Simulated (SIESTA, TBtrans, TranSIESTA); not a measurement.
**Transport through 2 layers of Ta in Cu(111), on the host's in-plane sites (relaxed at zero bias, lead layers held)**

Which level of theory is enough for the transmission of 2 layers of Ta in Cu(111), on the host's in-plane sites (relaxed at zero bias, lead layers held)? The current runs along the third cell vector; the first and last atoms are layers of the leads.

Main program and level: SIESTA 5.4.2, TranSIESTA 5.4.2 and TBtrans 5.4.2; PBE, numerical atomic orbitals (DZP), PseudoDojo norm-conserving files converted to PSML; other levels are named step by step, in the first sound run; inputs show where later runs differ.

Most raw output is cut from this account.

In doubt: a PseudoDojo file used here is known to give poor structures and forces, which bears on pressures, cells, forces and phonons.

## 1. The starting structure

The cell holds 15 atoms: 13 Cu and 2 Ta. Its edges and angles: a = 2.574 Å, b = 2.574 Å, c = 33.699 Å, α = 90.0°, β = 90.0°, γ = 60.0°. Regions: left electrode layer, 3 atoms (3 Cu); scattering region, 9 atoms (7 Cu and 2 Ta); right electrode layer, 3 atoms (3 Cu). The structure's axis is c.

## 2. Relaxing the channel

The cell was put together by a script, and a conductance hangs on how the channel binds, so the channel relaxes first, in a cell of fixed length. The input lists the atoms that are held; the electrode layers are among them, since they must match the electrode run.

RELAX.fdf reads:

```
SystemLabel RELAX
NumberOfAtoms 15
NumberOfSpecies 2
%block ChemicalSpeciesLabel
  1 29 Cu
  2 73 Ta
%endblock ChemicalSpeciesLabel
LatticeConstant 1.0 Ang
%block LatticeVectors
  2.573869 0.000000 0.000000
  1.286934 2.229036 0.000000
  0.000000 0.000000 33.698601
%endblock LatticeVectors
AtomicCoordinatesFormat Ang
%block AtomicCoordinatesAndAtomicSpecies
  0.000000 0.000000 1.050777 1
  1.286934 0.743012 3.152332 1
  2.573869 1.486024 5.253887 1
  0.000000 0.000000 7.355442 1
  1.286934 0.743012 9.456997 1
  2.573869 1.486024 11.558552 1
  0.000000 0.000000 14.203927 2
  1.286934 0.743012 17.393120 2
  2.573869 1.486024 20.038494 1
  0.000000 0.000000 22.140049 1
  1.286934 0.743012 24.241604 1
  2.573869 1.486024 26.343159 1
  0.000000 0.000000 28.444714 1
  1.286934 0.743012 30.546269 1
  2.573869 1.486024 32.647824 1
%endblock AtomicCoordinatesAndAtomicSpecies
XC.Functional GGA
XC.Authors PBE
PAO.BasisSize DZP
PAO.EnergyShift 0.01 Ry
PAO.SplitNorm 0.15
Mesh.Cutoff 250 Ry
ElectronicTemperature 800 K
Spin non-polarized
MaxSCFIterations 70
SCF.MustConverge true
SCF.DM.Tolerance 0.001
SCF.H.Tolerance 0.01 eV
SCF.Mixer.Method Pulay
SCF.Mixer.Weight 0.05
SCF.Mixer.History 10
WriteMullikenPop 1
%block kgrid.MonkhorstPack
  6 0 0 0.0
  0 6 0 0.0
  0 0 2 0.0
%endblock kgrid.MonkhorstPack
Diag.ParallelOverK true
MD.TypeOfRun Broyden
MD.Steps 16
MD.MaxForceTol 0.08 eV/Ang
MD.MaxDispl 0.15 Ang
Geometry.Must.Converge false
WriteForces true
WriteMDXmol true
%block Geometry.Constraints
  atom [1 -- 3]
  atom [13 -- 15]
%endblock Geometry.Constraints
```

Launch:

```bash
$ OMP_NUM_THREADS=1 mpirun -n 4 siesta RELAX.fdf > relax.out
```

The job ended after 7.1 min (4 MPI ranks of Arm Neoverse V2, shared host; peak memory 0.89 GiB).

Step by step:

| step | energy less that of the first step (eV) |
| --- | --- |
| 1 | 0.0000 |
| 2 | -0.0292 |
| 3 | -0.2806 |
| 4 | -0.3024 |
| 5 | -0.3639 |
| 6 | -0.4014 |
| 7 | -0.3847 |
| 8 | -0.4096 |
| 9 | -0.3833 |
| 10 | -0.4107 |
| 11 | -0.4400 |
| 12 | -0.4432 |
| 13 | -0.4452 |

The atoms that moved most (Å):

| atom | dx | dy | dz | length |
| --- | --- | --- | --- | --- |
| Cu6 | 0.000 | 0.000 | 0.394 | 0.394 |
| Cu9 | 0.000 | 0.000 | -0.393 | 0.393 |
| Cu5 | 0.000 | 0.000 | 0.278 | 0.278 |
| Cu10 | 0.000 | 0.000 | -0.277 | 0.277 |
| Ta7 | 0.000 | 0.000 | 0.196 | 0.196 |
| Ta8 | 0.000 | 0.000 | -0.192 | 0.192 |
| Cu11 | 0.000 | 0.000 | -0.148 | 0.148 |
| Cu4 | 0.000 | 0.000 | 0.139 | 0.139 |

The relaxed structure:

```cif
data_structure
_symmetry_space_group_name_H-M 'P 1'
_symmetry_Int_Tables_number 1
_cell_length_a 2.5739
_cell_length_b 2.5739
_cell_length_c 33.6986
_cell_angle_alpha 90.000
_cell_angle_beta 90.000
_cell_angle_gamma 60.000
_cell_volume 193.34
loop_
_atom_site_label
_atom_site_type_symbol
_atom_site_fract_x
_atom_site_fract_y
_atom_site_fract_z
_atom_site_occupancy
Cu1 Cu 0.00000 0.00000 0.03118 1
Cu2 Cu 0.33333 0.33333 0.09354 1
Cu3 Cu 0.66667 0.66667 0.15591 1
Cu4 Cu 0.00000 0.00000 0.22240 1
Cu5 Cu 0.33336 0.33337 0.28887 1
Cu6 Cu 0.66667 0.66667 0.35470 1
Ta7 Ta 0.99999 0.99999 0.42731 1
Ta8 Ta 0.33333 0.33333 0.51043 1
Cu9 Cu 0.66667 0.66668 0.58298 1
Cu10 Cu 0.00007 0.00017 0.64880 1
Cu11 Cu 0.33334 0.33335 0.71497 1
Cu12 Cu 0.66667 0.66667 0.77993 1
Cu13 Cu 0.00000 0.00000 0.84409 1
Cu14 Cu 0.33333 0.33333 0.90646 1
Cu15 Cu 0.66667 0.66667 0.96882 1
```

This step gave:

- free energy: -70597.2831 eV
- Fermi energy: -1.443 eV
- orbitals: 285
- largest force component on a free atom: 0.04869 eV/Å
- geometry steps: 14

The path lists 13 of the run's 14 geometries; the energy of the last one is missing from the table. From the first geometry to the last the energy changes by -0.448 eV.

## 3. Bulk run of the lead

This step: PBE, numerical atomic orbitals (DZP), PseudoDojo norm-conserving files converted to PSML; periodic bulk run (SIESTA 5.4.2).

System of this step: principal layer of the lead. Symmetry: Fm-3m, No. 225, cubic system. Conventional cell: a = 3.640 Å, b = 3.640 Å, c = 3.640 Å, α = 90.00°, β = 90.00°, γ = 90.00°. Nearest to Cu lie 12 Cu at 2.57 Å.

First the electrode alone: a periodic run of one principal layer, saved for the self-energies. Its Fermi level is the reference for all that follows.

ELEC.fdf reads:

```
SystemLabel ELEC
NumberOfAtoms 3
NumberOfSpecies 2
%block ChemicalSpeciesLabel
  1 29 Cu
  2 73 Ta
%endblock ChemicalSpeciesLabel
LatticeConstant 1.0 Ang
%block LatticeVectors
  2.573869 0.000000 0.000000
  1.286934 2.229036 0.000000
  0.000000 0.000000 6.304665
%endblock LatticeVectors
AtomicCoordinatesFormat Ang
%block AtomicCoordinatesAndAtomicSpecies
  0.000000 0.000000 1.050777 1
  1.286934 0.743012 3.152332 1
  2.573869 1.486024 5.253887 1
%endblock AtomicCoordinatesAndAtomicSpecies
XC.Functional GGA
XC.Authors PBE
PAO.BasisSize DZP
PAO.EnergyShift 0.01 Ry
PAO.SplitNorm 0.15
Mesh.Cutoff 300 Ry
ElectronicTemperature 300 K
Spin non-polarized
MaxSCFIterations 200
SCF.MustConverge true
SCF.DM.Tolerance 0.0001
SCF.H.Tolerance 0.001 eV
SCF.Mixer.Method Pulay
SCF.Mixer.Weight 0.05
SCF.Mixer.History 10
WriteMullikenPop 1
%block kgrid.MonkhorstPack
  10 0 0 0.0
  0 10 0 0.0
  0 0 16 0.0
%endblock kgrid.MonkhorstPack
Diag.ParallelOverK true
TS.HS.Save true
TS.DE.Save true
```

Launch:

```bash
$ OMP_NUM_THREADS=1 mpirun -n 4 siesta ELEC.fdf > dzp.lead.out
```

Elapsed: 12 s, on 4 MPI ranks; peak memory 0.67 GiB.

Numbers from this step:

```yaml
free_energy: -15474.9949 eV
fermi_energy: -1.013 eV
orbitals: 57
largest_coupling_past_the_next_principal_layer: 0 eV
```

SIESTA lists orbital radii in bohr. The longest on the lead's atoms, 6.29 bohr, is 3.33 Å, so two such orbitals overlap up to 6.66 Å; the nearest atoms of layers two apart are 8.54 Å apart. The projectors of the pseudopotentials let the Hamiltonian reach a little farther than the overlap.

A principal layer may touch only the next one. The stored Hamiltonian has no element past the next layer.

## 4. The junction at zero bias

This step: PBE, numerical atomic orbitals (DZP), PseudoDojo norm-conserving files converted to PSML; open system by non-equilibrium Green functions (TranSIESTA 5.4.2).

System of this step: 2 layers of Ta in Cu(111), on the host's in-plane sites as built, then relaxed. The cell holds 15 atoms: 13 Cu and 2 Ta. Cell: a = 2.574 Å, b = 2.574 Å, c = 33.699 Å, α = 90.0°, β = 90.0°, γ = 60.0°. Regions: left electrode layer, 3 atoms (3 Cu); scattering region, 9 atoms (7 Cu and 2 Ta); right electrode layer, 3 atoms (3 Cu). The structure's axis is c.

Now the junction itself. A periodic cycle gives a start, then the density is found from Green functions with open boundaries, summed on a complex contour that starts below the deepest valence shell.

DEV.fdf reads:

```
SystemLabel DEV
NumberOfAtoms 15
NumberOfSpecies 2
%block ChemicalSpeciesLabel
  1 29 Cu
  2 73 Ta
%endblock ChemicalSpeciesLabel
LatticeConstant 1.0 Ang
%block LatticeVectors
  2.573869 0.000000 0.000000
  1.286934 2.229036 0.000000
  0.000000 0.000000 33.698601
%endblock LatticeVectors
AtomicCoordinatesFormat Ang
%block AtomicCoordinatesAndAtomicSpecies
  0.000000 0.000000 1.050777 1
  1.286934 0.743012 3.152332 1
  2.573869 1.486024 5.253887 1
  0.000004 0.000002 7.494677 1
  1.287059 0.743091 9.734554 1
  2.573867 1.486024 11.952823 1
  -0.000040 -0.000024 14.399868 2
  1.286926 0.743009 17.200765 2
  2.573907 1.486055 19.645558 1
  0.000404 0.000371 21.863503 1
  1.286973 0.743045 24.093342 1
  2.573873 1.486027 26.282589 1
  0.000000 0.000000 28.444714 1
  1.286934 0.743012 30.546269 1
  2.573869 1.486024 32.647824 1
%endblock AtomicCoordinatesAndAtomicSpecies
XC.Functional GGA
XC.Authors PBE
PAO.BasisSize DZP
PAO.EnergyShift 0.01 Ry
PAO.SplitNorm 0.15
Mesh.Cutoff 300 Ry
ElectronicTemperature 300 K
Spin non-polarized
MaxSCFIterations 200
SCF.MustConverge true
SCF.DM.Tolerance 0.002
SCF.H.Tolerance 0.03 eV
TS.SCF.DM.Tolerance 0.0001
TS.SCF.H.Tolerance 2.205e-04 Ry
SCF.Mixer.Method Pulay
SCF.Mixer.Weight 0.05
SCF.Mixer.History 10
WriteMullikenPop 1
%block kgrid.MonkhorstPack
  10 0 0 0.0
  0 10 0 0.0
  0 0 2 0.0
%endblock kgrid.MonkhorstPack
%block TS.Elecs
  Left
  Right
%endblock TS.Elecs
%block TS.Elec.Left
  HS ELEC.TSHS
  DM-init bulk
  chemical-potential Left
  semi-inf-direction -A3
  electrode-position 1
  bulk true
  Eta 0.0001 eV
  Out-of-core true
  tbt.Out-of-core false
%endblock TS.Elec.Left
%block TS.Elec.Right
  HS ELEC.TSHS
  DM-init bulk
  chemical-potential Right
  semi-inf-direction +A3
  electrode-position end -1
  bulk true
  Eta 0.0001 eV
  Out-of-core true
  tbt.Out-of-core false
%endblock TS.Elec.Right
%block TS.ChemPots
  Left
  Right
%endblock TS.ChemPots
%block TS.ChemPot.Left
  mu V/2
  contour.eq
    begin
      C-Left
      T-Left
    end
%endblock TS.ChemPot.Left
%block TS.Contour.C-Left
  part circle
  from -130.0 eV + V/2 to -10 kT + V/2
  points 40
  method g-legendre
%endblock TS.Contour.C-Left
%block TS.Contour.T-Left
  part tail
  from prev to inf
  points 10
  method g-fermi
%endblock TS.Contour.T-Left
%block TS.ChemPot.Right
  mu -V/2
  contour.eq
    begin
      C-Right
      T-Right
    end
%endblock TS.ChemPot.Right
%block TS.Contour.C-Right
  part circle
  from -130.0 eV - V/2 to -10 kT - V/2
  points 40
  method g-legendre
%endblock TS.Contour.C-Right
%block TS.Contour.T-Right
  part tail
  from prev to inf
  points 10
  method g-fermi
%endblock TS.Contour.T-Right
TS.Elecs.Neglect.Principal true
TS.Contours.Eq.Pole 2.5 eV
%block TS.Contours.nEq
  neq
%endblock TS.Contours.nEq
%block TS.Contour.nEq.neq
  part line
  from -|V|/2 - 5 kT to |V|/2 + 5 kT
  delta 0.02 eV
  method mid-rule
%endblock TS.Contour.nEq.neq
Diag.ParallelOverK true
SaveElectrostaticPotential true
DM.UseSaveDM true
SolutionMethod transiesta
TS.Voltage 0 eV
TS.SCF.dQ.Converge false
TS.Contours.nEq.Eta 0.005 eV
```

Launch:

```bash
$ OMP_NUM_THREADS=1 mpirun -n 4 siesta DEV.fdf > dzp.scf0.out
```

Run time: 6.7 min. Hardware: 4 MPI ranks; peak memory 0.89 GiB.

The run finished; it serves as a test, and its numbers are not taken as the result.

The cycle met its tolerances with 159 electrons missing, so this case is not a sound solution and its transmission is not used. The charge balance is the check that shows it.

## 5. Self-consistent junction, 0 V, case periodic cell

This step: PBE, numerical atomic orbitals (DZP), PseudoDojo norm-conserving files converted to PSML; periodic run of the junction (SIESTA 5.4.2).

Changed here: periodic cell. A periodic run needs no contour and no self-energies in its cycle; at zero bias it agrees with the open one where the leads screen well.

DEV.fdf, as its differences from that of step 4:

```diff
@@ -41,6 +41,4 @@
 SCF.MustConverge true
-SCF.DM.Tolerance 0.002
-SCF.H.Tolerance 0.03 eV
-TS.SCF.DM.Tolerance 0.0001
-TS.SCF.H.Tolerance 2.205e-04 Ry
+SCF.DM.Tolerance 0.0001
+SCF.H.Tolerance 0.001 eV
 SCF.Mixer.Method Pulay
@@ -138,5 +136,3 @@
 DM.UseSaveDM true
-SolutionMethod transiesta
-TS.Voltage 0 eV
-TS.SCF.dQ.Converge false
-TS.Contours.nEq.Eta 0.005 eV
+SolutionMethod diagon
+TS.HS.Save true
```

Launch:

```bash
$ OMP_NUM_THREADS=1 mpirun -n 4 siesta DEV.fdf > periodic.scf0.out
```

Elapsed: 1.7 min, on 4 MPI ranks; peak memory 0.89 GiB.

Counted from each run's Fermi level, the end layer's on-site energies lie 0.060 eV from those of the bulk electrode, a step that scatters a little.

## 6. T(E) at 0 V

This step: PBE, numerical atomic orbitals (DZP), PseudoDojo norm-conserving files converted to PSML; Hamiltonian of the periodic cell between leads' self-energies (TBtrans 5.4.2).

With the Hamiltonian fixed, the transmission follows on an energy grid along the real axis; no further self-consistency is needed.

TBT.fdf reads:

```
TS.Voltage 0 eV
TBT.HS DEV.TSHS
%block TBT.k
  20 0 0 0.0
  0 20 0 0.0
  0 0 1 0.0
%endblock TBT.k
%block TBT.Contour.line
  from -0.62 eV to 0.62 eV
  delta 0.04 eV
  method mid-rule
%endblock TBT.Contour.line
TBT.T.Bulk true
TBT.DOS.Gf true
TBT.T.Eig 0
TBT.Elecs.Eta 0.0001 eV
%include DEV.fdf
```

Launch:

```bash
$ OMP_NUM_THREADS=1 mpirun -n 4 tbtrans TBT.fdf > periodic.tbt0.out
```

The job ended after 33 s (4 MPI ranks; peak memory 0.18 GiB).

Numbers from this step:

```yaml
transmission_at_the_fermi_level: 0.3701
open_channels_of_the_lead: 0.8022
conductance: 0.3669 G₀
conductance_per_area: 4.96e14 S/m²
```

One spin. Transmission against energy, zero at the Fermi level:

| energy (eV) | transmission |
| --- | --- |
| -0.600 | 0.262 |
| -0.560 | 0.281 |
| -0.480 | 0.297 |
| -0.440 | 0.309 |
| -0.360 | 0.326 |
| -0.320 | 0.327 |
| -0.240 | 0.358 |
| -0.200 | 0.391 |
| -0.160 | 0.401 |
| -0.080 | 0.418 |
| -0.040 | 0.382 |
| 0.000 | 0.370 |
| 0.040 | 0.343 |
| 0.080 | 0.329 |
| 0.160 | 0.333 |
| 0.200 | 0.336 |
| 0.240 | 0.342 |
| 0.280 | 0.355 |
| 0.320 | 0.349 |
| 0.360 | 0.329 |
| 0.440 | 0.333 |
| 0.480 | 0.305 |
| 0.560 | 0.300 |
| 0.600 | 0.308 |

At the mean Fermi level; k in fractions of b1, b2. Transmission by k, the first 40 of 202 rows:

| k1 | k2 | weight | t |
| --- | --- | --- | --- |
| -0.45 | -1.98e-17 | 0.005 | 0.4512 |
| -0.4 | 3.68e-18 | 0.005 | 0.8891 |
| -0.35 | -1.00e-17 | 0.005 | 0.9703 |
| -0.3 | -6.07e-18 | 0.005 | 0.5297 |
| -0.25 | -3.05e-18 | 0.005 | 0.008312 |
| -0.2 | 1.84e-18 | 0.005 | 0.7573 |
| -0.15 | -3.04e-18 | 0.005 | 0.1107 |
| -0.1 | 9.21e-19 | 0.005 | 0.004625 |
| -0.05 | 4.61e-19 | 0.005 | 1.35e-12 |
| 0 | 0 | 0.0025 | 3.67e-13 |
| 0.5 | 6.10e-18 | 0.0025 | 0.353 |
| -0.45 | 0.05 | 0.005 | 0.1876 |
| -0.4 | 0.05 | 0.005 | 0.2053 |
| -0.35 | 0.05 | 0.005 | 0.9436 |
| -0.3 | 0.05 | 0.005 | 0.8118 |
| -0.25 | 0.05 | 0.005 | 0.9635 |
| -0.2 | 0.05 | 0.005 | 0.9991 |
| -0.15 | 0.05 | 0.005 | 0.04267 |
| -0.1 | 0.05 | 0.005 | 0.03472 |
| -0.05 | 0.05 | 0.005 | 2.05e-10 |
| 0 | 0.05 | 0.005 | 1.35e-12 |
| 0.05 | 0.05 | 0.005 | 1.35e-12 |
| 0.1 | 0.05 | 0.005 | 2.04e-10 |
| 0.15 | 0.05 | 0.005 | 0.03462 |
| 0.2 | 0.05 | 0.005 | 0.04266 |
| 0.25 | 0.05 | 0.005 | 0.9992 |
| 0.3 | 0.05 | 0.005 | 0.9638 |
| 0.35 | 0.05 | 0.005 | 0.8118 |
| 0.4 | 0.05 | 0.005 | 0.9436 |
| 0.45 | 0.05 | 0.005 | 0.205 |
| 0.5 | 0.05 | 0.005 | 0.188 |
| -0.45 | 0.1 | 0.005 | 0.7416 |
| -0.4 | 0.1 | 0.005 | 0.1869 |
| -0.35 | 0.1 | 0.005 | 0.9223 |
| -0.3 | 0.1 | 0.005 | 0.9138 |
| -0.25 | 0.1 | 0.005 | 0.2694 |
| -0.2 | 0.1 | 0.005 | 0.87 |
| -0.15 | 0.1 | 0.005 | 0.03429 |
| -0.1 | 0.1 | 0.005 | 0.001634 |
| -0.05 | 0.1 | 0.005 | 0.03473 |

Mulliken DOS an atom, one spin over height of the atomic layer and energy from the Fermi level.

Values in states/eV, 22 rows by 9 columns, each cell a mean:
```
0.19 0.10 0.09 0.20 0.22 0.10 0.12 0.11 1.36
0.21 0.11 0.10 0.17 0.16 0.09 0.10 0.09 1.03
0.21 0.11 0.12 0.19 0.18 0.12 0.11 0.08 0.92
0.19 0.12 0.14 0.22 0.21 0.15 0.13 0.10 1.12
0.19 0.11 0.12 0.17 0.17 0.13 0.13 0.12 1.14
0.21 0.15 0.22 0.34 0.34 0.24 0.18 0.16 1.18
0.19 0.11 0.11 0.16 0.17 0.13 0.13 0.15 1.11
0.18 0.12 0.11 0.16 0.17 0.11 0.12 0.14 0.98
0.18 0.14 0.11 0.17 0.18 0.10 0.12 0.14 0.90
0.21 0.16 0.12 0.27 0.26 0.10 0.12 0.14 0.84
0.25 0.17 0.13 0.32 0.32 0.10 0.13 0.13 0.81
0.25 0.16 0.15 0.40 0.39 0.14 0.25 0.20 0.99
0.24 0.20 0.19 0.50 0.48 0.17 0.27 0.20 0.86
0.26 0.21 0.18 0.53 0.52 0.17 0.20 0.16 0.74
0.23 0.16 0.13 0.44 0.45 0.15 0.16 0.13 0.66
0.19 0.12 0.11 0.25 0.25 0.13 0.13 0.12 0.60
0.18 0.12 0.10 0.22 0.22 0.12 0.13 0.11 0.57
0.17 0.12 0.11 0.23 0.23 0.12 0.13 0.11 0.55
0.17 0.14 0.15 0.23 0.23 0.15 0.15 0.11 0.59
0.19 0.17 0.18 0.20 0.20 0.16 0.16 0.12 0.54
0.18 0.15 0.13 0.19 0.19 0.12 0.15 0.14 0.46
0.18 0.17 0.13 0.23 0.23 0.12 0.15 0.14 0.52
```
Columns: height of the atomic layer (Å) from 7.49 to 26.3 (not evenly spaced); rows upwards: energy from the Fermi level (eV) from -0.6 to 0.6.

One spin. Open channels of the lead against energy, zero at the Fermi level:

| energy (eV) | open channels of the lead |
| --- | --- |
| -0.600 | 0.712 |
| -0.560 | 0.712 |
| -0.480 | 0.727 |
| -0.440 | 0.727 |
| -0.360 | 0.727 |
| -0.320 | 0.757 |
| -0.240 | 0.802 |
| -0.200 | 0.802 |
| -0.160 | 0.802 |
| -0.080 | 0.802 |
| -0.040 | 0.802 |
| 0.000 | 0.802 |
| 0.040 | 0.802 |
| 0.080 | 0.802 |
| 0.160 | 0.787 |
| 0.200 | 0.787 |
| 0.240 | 0.787 |
| 0.320 | 0.787 |
| 0.360 | 0.787 |
| 0.440 | 0.817 |
| 0.480 | 0.817 |
| 0.560 | 0.817 |
| 0.600 | 0.877 |

One spin; device region. Density of states, device against energy, zero at the Fermi level; read off at these points:

energy (eV), density of states, device (states/eV) and a bar from the least value:
```
   -0.600       1.93 ####
   -0.560       1.77 #
   -0.480       1.97 ####
   -0.440       2.00 #####
   -0.360       1.73 
   -0.320       1.74 
   -0.240       1.97 #####
   -0.200       2.41 #############
   -0.160       3.16 ###########################
   -0.080       3.23 #############################
   -0.040       3.16 ###########################
    0.000       2.49 ###############
    0.040       2.31 ###########
    0.080       2.25 ##########
    0.160       2.05 ######
    0.200       2.08 #######
    0.240       2.19 #########
    0.320       3.30 ##############################
    0.360       2.31 ###########
    0.440       2.59 ################
    0.480       1.95 ####
    0.560       2.23 ##########
    0.600       2.59 ################
```

The conductance is 0.367 G0. The layers next to the electrodes carry up to 6.4 times the density of states of their neighbours, as a mean over the energy window, which a clean join to the bulk electrodes would not give, so these densities of states aren't the junction's own. In two junctions of this kind that were run again with their own Hamiltonian in the electrode layers, the excess vanished and the conductance moved by 4 and 5 % (one of them with a smaller broadening too); single k-points can move more. By hand: With G0 = 2e²/h = 77.48 µS, G = 0.367 × 77.48 µS = 28.4 µS, a resistance of 35.2 kΩ a cell. Per area that is a resistance of 0.00202 Ω µm², or 1.09 fΩ m² once the contact resistance of the lead's 0.8022 channels (thermal mean) is taken off.

## 7. Self-consistent junction, 0 V, case basis SZP, periodic cell

This step: PBE, numerical atomic orbitals (SZP), PseudoDojo norm-conserving files converted to PSML; periodic run of the junction (SIESTA 5.4.2).

Changed here: basis SZP, periodic cell. A smaller basis is cheaper as a rule and a larger one more complete; the conductance shows what that is worth. The electrode was run again at this level first.

DEV.fdf, as its differences from that of step 5:

```diff
@@ -33,3 +33,3 @@
 XC.Authors PBE
-PAO.BasisSize DZP
+PAO.BasisSize SZP
 PAO.EnergyShift 0.01 Ry
```

Launch:

```bash
$ OMP_NUM_THREADS=1 mpirun -n 4 siesta DEV.fdf > szp.scf0.out
```

Wall time 43 s (4 MPI ranks); peak memory 0.8 GiB.

Counted from each run's Fermi level, the end layer's on-site energies lie 0.083 eV from those of the bulk electrode, a step that scatters a little. The largest force on an atom between the electrode layers is 0.34 eV/Å.

(Part 1 of 2 ends here.)

[Logs are printed without paths, hosts, clocks, repeated set-up lines and the standing remarks that a program may print on its own settings, such as how far it seeks lower states.]

[Hosts, paths, dates, database ids (printed as entryN), source tags and the programs' standing remarks are cut or masked in the printed files.]
